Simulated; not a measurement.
# Calculated records

**Mg3NiN: relaxing a made-up structure**

Symmetry: Pm-3m, No. 221, cubic system. The conventional cell has a = 4.577 Å, b = 4.577 Å, c = 4.577 Å, α = 90.00°, β = 90.00°, γ = 90.00°. Ni has 6 Mg at 2.29 Å nearest. Nearest to Mg lie 2 Ni at 2.29 Å. N has 12 Mg at 3.24 Å nearest. Farther neighbours and most contacts between anions are not listed.

```xyz
5
Lattice="4.5770 0.0000 0.0000 0.0000 4.5770 0.0000 0.0000 0.0000 4.5770" Properties=species:S:1:pos:R:3 pbc="T T T"
Ni    2.2885    2.2885    2.2885
Mg    2.2885    2.2885    0.0000
Mg    2.2885    0.0000    2.2885
Mg    0.0000    2.2885    2.2885
N     0.0000    0.0000    0.0000
```

```yaml
method: DFT, PBEsol, plane-wave PAW, files of the set soft_1, scalar-relativistic, ferromagnetic start, cell and ions relaxed at zero pressure; PAW set soft_1
program: unnamed code
settings: cutoff 420 eV, 6×6×6 k-mesh, Fermi-Dirac occupations, smearing width 0.05 eV, collinear spin, PAW set soft 1, starting moments 1 0 0 0 0 μB
cost: 1 run, 4.4 s in all on 4 threads of AMD EPYC 9B45 (Zen 5), shared host (the runs of this entry)
notes: The run is spin-polarised, with a total moment of 0.26 μB a cell (absolute 0.33).
space_group_relaxed: Pm-3m
conventional_cell: a = 4.577, b = 4.577, c = 4.577 Å; α = 90.0°, β = 90.0°, γ = 90.0°
volume_per_atom: 19.18 Å³ (guess 20.19)
total_moment: 0.26 μB in the cell of 5 atoms
```

Mg3NiN relaxes to Pm-3m with a = 4.577, b = 4.577 and c = 4.577 Å. The guessed volume was 5 % too large.

[Logs are printed without paths, hosts, clocks, repeated set-up lines and the standing remarks that a program may print on its own settings, such as how far it seeks lower states.]

[Hosts, paths, dates, database ids (printed as entryN), source tags and the programs' standing remarks are cut or masked in the printed files.]
